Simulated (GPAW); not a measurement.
**A GW chain in GPAW: GaN (honeycomb monolayer)**

The cell holds 2 atoms: 1 Ga and 1 N. Its edges and angles: a = 3.263 Å, b = 3.263 Å, c = 11.400 Å, α = 90.0°, β = 90.0°, γ = 120.0°. Vacuum lies along c.

```yaml
method: DFT, PBE, plane waves, PAW (and 1 further level or step)
program: GPAW 26.7.0
settings_of_one_run: cutoff 700 eV, GPAW PAW setups 1.2.1 data release, 9×9×1 k-mesh
cost: 4 runs, 7.1 min in all on 4 MPI ranks of Arm Neoverse V1, shared host (the runs of this entry)
notes: Values taken over the cell’s volume include its vacuum. The start is a generated structure, not a measured one. Limits: no spin-orbit coupling. Bands and cutoff are finite, so the gap is not at the basis limit. The miss can reach some tenths of an eV and take either sign; the mesh is an error of its own.
pbe_gap: 1.89 eV, indirect
g0w0_gap_on_the_mesh: 4.03 eV
gw_settings: 12×12×1 mesh, 110 bands, screening to 60 eV, full frequency, Hilbert transform
known_limits: not at the basis limit; no spin-orbit coupling
```

G0W0 moves the gap on the mesh from 1.89 eV to 4.03 eV (+2.14 eV), with Z of 0.74 and 0.81 at the edges. Only 2 of the mesh's irreducible points were corrected, so a valley elsewhere could overtake.

[Paths, hosts, dates, memory and timing lines, banners, echoed tables and standing remarks are left out of the program output.]

[Logs are printed without paths, hosts, clocks, repeated set-up lines and the standing remarks that a program may print on its own settings, such as how far it seeks lower states.]

[Runs of the session that timed out or met a known fault of the program may be left out.]

[Hosts, paths, dates, database ids (printed as entryN), source tags and the programs' standing remarks are cut or masked in the printed files.]
